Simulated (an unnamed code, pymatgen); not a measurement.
# ZnFe₂As₂: calculated diffraction lines

```cif
data_sample
_cell_length_a 3.96639
_cell_length_b 3.96639
_cell_length_c 9.17940
_cell_angle_alpha 90.0000
_cell_angle_beta 90.0000
_cell_angle_gamma 90.0000
_space_group_name_H-M_alt 'I4/mmm'
_space_group_IT_number 139
loop_
_space_group_symop_operation_xyz
  'x,y,z'
  '-x,-y,-z'
  '-y,x,z'
  'y,-x,-z'
  '-x,-y,z'
  'x,y,-z'
  'y,-x,z'
  '-y,x,-z'
  'x,-y,-z'
  '-x,y,z'
  '-y,-x,-z'
  'y,x,z'
  '-x,y,-z'
  'x,-y,z'
  'y,x,-z'
  '-y,-x,z'
  'x+1/2,y+1/2,z+1/2'
  '-x+1/2,-y+1/2,-z+1/2'
  '-y+1/2,x+1/2,z+1/2'
  'y+1/2,-x+1/2,-z+1/2'
  '-x+1/2,-y+1/2,z+1/2'
  'x+1/2,y+1/2,-z+1/2'
  'y+1/2,-x+1/2,z+1/2'
  '-y+1/2,x+1/2,-z+1/2'
  'x+1/2,-y+1/2,-z+1/2'
  '-x+1/2,y+1/2,z+1/2'
  '-y+1/2,-x+1/2,-z+1/2'
  'y+1/2,x+1/2,z+1/2'
  '-x+1/2,y+1/2,-z+1/2'
  'x+1/2,-y+1/2,z+1/2'
  'y+1/2,x+1/2,-z+1/2'
  '-y+1/2,-x+1/2,z+1/2'
loop_
_atom_site_label
_atom_site_type_symbol
_atom_site_fract_x
_atom_site_fract_y
_atom_site_fract_z
_atom_site_occupancy
  As1 As 0.500000 0.500000 0.13026 1
  Zn1 Zn 0.000000 0.000000 0.000000 1
  Fe1 Fe 0.000000 0.500000 0.250000 1
```

A made-up structure: cell and coordinates come from a PBEsol relaxation of a made-up starting structure.

Q: Which lines appear with Co Kα (mean) X-rays, λ = 1.79026 Å between 0° and 120°, and how strong are they (the 25 strongest lines; no thermal factor)?

| 2θ (°) | d (Å) | I | hkl |
| --- | --- | --- | --- |
| 22.493 | 4.5897 | 13.3 | 002 |
| 28.464 | 3.6410 | 10.0 | 101 |
| 37.224 | 2.8047 | 24.1 | 110 |
| 43.367 | 2.4227 | 100.0 | 103 |
| 43.929 | 2.3932 | 84.7 | 112 |
| 53.662 | 1.9832 | 86.3 | 200 |
| 58.904 | 1.8205 | 3.3 | 202 |
| 60.529 | 1.7761 | 40.1 | 114 |
| 61.857 | 1.7416 | 2.4 | 211 |
| 64.996 | 1.6661 | 21.5 | 105 |
| 71.366 | 1.5346 | 46.1 | 213 |
| 79.333 | 1.4023 | 27.3 | 220 |
| 83.592 | 1.3431 | 19.0 | 116 |
| 83.740 | 1.3411 | 1.1 | 222 |
| 89.127 | 1.2757 | 19.1 | 215 |
| 91.067 | 1.2543 | 4.8 | 310 |
| 91.935 | 1.2451 | 1.4 | 107 |
| 95.044 | 1.2137 | 12.2 | 303 |
| 95.434 | 1.2099 | 19.1 | 312 |
| 102.543 | 1.1474 | 8.5 | 008 |
| 108.839 | 1.1006 | 23.9 | 314 |
| 113.092 | 1.0729 | 8.0 | 305 |
| 114.891 | 1.0620 | 4.0 | 118 |
| 116.181 | 1.0545 | 2.8 | 217 |
| 119.694 | 1.0352 | 23.7 | 323 |

The strongest lines are 103 at 43.37°, 200 at 53.66° and 112 at 43.93°. These are simulated lines (pymatgen; kinematic powder X-ray diffraction, neutral independent atoms without anomalous dispersion, Lorentz-polarisation factor of an unpolarised beam without monochromator).

Intensity goes as |F|² × multiplicity × Lorentz-polarisation factor, with F = Σ f exp(−B s²) × Σ exp 2πi(hx + ky + lz) over the elements, s = sin θ/λ (f in electrons):

| hkl | s (Å⁻¹) | As: f·T × phase sum | Zn: f·T × phase sum | Fe: f·T × phase sum | abs F | m | LP | I |
| --- | --- | --- | --- | --- | --- | --- | --- | --- |
| 103 | 0.206 | 26.00 × (3.09) | 24.07 × (2.00) | 19.84 × (0.00) | 128.6 | 8 | 12.0 | 100.0 |
| 002 | 0.109 | 30.09 × (-0.26) | 27.61 × (2.00) | 23.35 × (-4.00) | 46.1 | 2 | 49.7 | 13.3 |
| 110 | 0.178 | 27.12 × (4.00) | 25.09 × (2.00) | 20.83 × (-4.00) | 75.4 | 4 | 16.9 | 24.1 |

For 103, |F| is 56 % of what all atoms in phase would give; for 002 it is 17 %.

Q: Which lines appear with neutrons of λ = 1.225 Å between 5° and 75°, and how strong are they (the 25 strongest lines; isotropic B of 1.3 Å² (As), 1.4 Å² (Zn) and 1.17 Å² (Fe))?

```tsv
2θ (°)	d (Å)	I	hkl
15.338	4.5897	34.3	002
19.369	3.6410	4.7	101
29.289	2.4227	45.5	103
29.658	2.3932	100.0	112
30.960	2.2948	5.4	004
35.979	1.9832	83.9	200
39.321	1.8205	19.8	202
40.347	1.7761	64.2	114
41.181	1.7416	2.0	211
43.139	1.6661	13.9	105
47.047	1.5346	32.5	213
48.183	1.5005	8.5	204
51.796	1.4023	37.8	220
54.264	1.3431	35.5	116
54.349	1.3411	9.9	222
57.390	1.2757	14.6	215
60.618	1.2137	9.1	303
60.747	1.2113	4.5	206
60.827	1.2099	42.0	312
61.576	1.1966	5.0	224
64.526	1.1474	11.2	008
67.629	1.1006	41.2	314
69.626	1.0729	4.6	305
72.551	1.0352	12.0	323
72.669	1.0338	3.1	226
```

The strongest lines are 112 at 29.66°, 200 at 35.98° and 114 at 40.35°. These are simulated lines (pymatgen; kinematic powder neutron diffraction, constant wavelength, bound coherent scattering lengths of natural elements, Lorentz factor 1/(sin² θ cos θ), nuclear scattering alone).

Intensity goes as |F|² × multiplicity × Lorentz factor, with F = Σ b exp(−B s²) × Σ exp 2πi(hx + ky + lz) over the elements, s = sin θ/λ (b in fm):

| hkl | s (Å⁻¹) | As: b·T × phase sum | Zn: b·T × phase sum | Fe: b·T × phase sum | abs F | m | L | I |
| --- | --- | --- | --- | --- | --- | --- | --- | --- |
| 112 | 0.209 | 6.22 × (-0.26) | 5.34 × (2.00) | 8.98 × (4.00) | 45.0 | 8 | 15.8 | 100.0 |
| 213 | 0.326 | 5.73 × (3.09) | 4.90 × (2.00) | 8.35 × (0.00) | 27.5 | 16 | 6.8 | 32.5 |
| 200 | 0.252 | 6.06 × (4.00) | 5.20 × (2.00) | 8.77 × (4.00) | 69.7 | 4 | 11.0 | 83.9 |

For 112, |F| is 63 % of what all atoms in phase would give; for 213 it is 42 %.

Scattering powers: As Z = 33, b = 6.58 fm, Zn Z = 30, b = 5.68 fm and Fe Z = 26, b = 9.45 fm.

Wall times of the underlying runs (ZnFe2As2), all on 4 threads of Arm Neoverse V2, shared host:

| program | run | level | atoms | k-mesh | cutoff | wall time |
| --- | --- | --- | --- | --- | --- | --- |
| pymatgen | X-ray powder pattern | – | – | – | – | 1.2 s |
| pymatgen | neutron powder pattern | – | – | – | – | 1.2 s |
| unnamed code | cell relaxation | PBEsol, spin-polarised | 5 | 11×11×11 | 420 eV | 3.2 min |

[Logs are printed without paths, hosts, clocks, repeated set-up lines and the standing remarks that a program may print on its own settings, such as how far it seeks lower states.]

[A formula made up here can match a known compound.]
